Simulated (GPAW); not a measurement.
```
! title: propane-1,3-dithiol between two Al chains: relaxation, then transmission at several levels
! method: GPAW LCAO, PAW setups; Landauer transmission from Green's functions with principal layers (ASE), zero bias (and 2 further levels or steps)
! program: GPAW 26.7.0
! settings of one run: DZP basis, PBE, grid spacing 0.2 Å, smearing width 0.1 eV, energies (-2, 2, 0.025) eV, broadening 0.0001 eV, 1×1×2 SCF mesh, 12 k-points along the leads, period 9.6 Å, temperature 300 K, bias (0.1, 0.2, 0.5, 1, 1.5, 2) V
! cost: 7 runs, 60 min in all on 1 thread of Arm Neoverse V1, shared host (the runs of this entry)
! notes: A change of numerical settings alone (smearing 0.2) gives 0.0313 G₀, so the conductance is not converged in them and the ranking of the bases holds for these settings only. The leads kept an estimated spacing and the cell its length, so the junction may be under some tension or compression. The geometry comes from the orbital basis, which tends to overbind, and kept the symmetry of the start, so a structure of lower symmetry may lie lower. Semilocal functionals put molecular levels too near the Fermi level, so such conductances usually come out too high, and chain electrodes have a sharper density of states than real ones. The currents use the zero-bias T(E) throughout, which holds only while the bias is small against the distance to the nearest feature.
! conductance: 0.0741 G₀
! transmission at the Fermi level, mean of the spins: 0.0644
! thermopower: 77.6 μV/K
! open channels of the lead there: 2
CELL_PARAMETERS angstrom
11.83094 0.00000 0.00000
0.00000 12.16608 0.00000
0.00000 0.00000 37.10331
ATOMIC_POSITIONS crystal
Al 0.50000 0.50000 0.03234
Al 0.50000 0.50000 0.09703
Al 0.50000 0.50000 0.16171
Al 0.50000 0.50000 0.22639
Al 0.50000 0.50000 0.29108
Al 0.50000 0.50000 0.35576
Al 0.57196 0.55806 0.41998
S 0.57985 0.37127 0.42434
H 0.73518 0.41124 0.46606
H 0.70421 0.26676 0.46335
C 0.66519 0.34984 0.46580
H 0.54925 0.44135 0.50000
C 0.59304 0.35978 0.50000
H 0.52472 0.29647 0.50000
C 0.66519 0.34984 0.53420
H 0.70421 0.26676 0.53665
H 0.73518 0.41125 0.53394
S 0.57985 0.37127 0.57566
Al 0.57196 0.55806 0.58002
Al 0.50000 0.50000 0.64424
Al 0.50000 0.50000 0.70892
Al 0.50000 0.50000 0.77361
Al 0.50000 0.50000 0.83829
Al 0.50000 0.50000 0.90297
Al 0.50000 0.50000 0.96766
```

[Logs are printed without paths, hosts, clocks, repeated set-up lines and the standing remarks that a program may print on its own settings, such as how far it seeks lower states.]

[Hosts, paths, dates, database ids (printed as entryN), source tags and the programs' standing remarks are cut or masked in the printed files.]
